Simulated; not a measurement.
# Calculated records

```xyz
8
Lattice="3.053 1.763 5.430 -3.053 1.763 5.430 0.000 -3.525 5.430" Properties=species:S:1:pos:R:3 pbc="T T T" subject="ZnIrCl6, from a guessed structure to a relaxed one" method="DFT, PBE, plane-wave PAW, files of the set soft_1, scalar-relativistic, no spin, cell and ions relaxed at zero pressure; PAW set soft_1 (and 1 further level or step)" program="unnamed code" settings_of_one_run="cutoff 420 eV, 5×5×5 k-mesh, Fermi-Dirac occupations, smearing width 0.05 eV, PAW set soft 1" cost="2 runs, 20 s in all on 4 threads of INTEL XEON PLATINUM 8581C at 2.10GHz (Emerald Rapids), shared host (the runs of this entry)" notes="This run has no spin polarisation although its electron count is odd. Bands cross the Fermi level, so it is a metal or semimetal at this level. The electron count is odd, which forces that without spin polarisation or a larger cell. Spin-orbit coupling is left out, which can matter for elements this heavy. The runs have no spin, and magnetism wasn’t tested." space_group_relaxed="R-3" conventional_cell="a = 6.106, b = 6.106, c = 16.290 Å; α = 90.0°, β = 90.0°, γ = 120.0°" volume_per_atom="21.92 Å³ (guess 25.37)"
Ir    0.000    0.000    0.000
Zn    0.000    0.000    8.145
Cl    0.963   -1.853    6.761
Cl   -2.086    0.093    6.761
Cl    1.124    1.760    6.761
Cl   -0.963    1.853    9.529
Cl    2.086   -0.093    9.529
Cl   -1.124   -1.760    9.529
```

[Logs are printed without paths, hosts, clocks, repeated set-up lines and the standing remarks that a program may print on its own settings, such as how far it seeks lower states.]

[Hosts, paths, dates, database ids (printed as entryN), source tags and the programs' standing remarks are cut or masked in the printed files.]
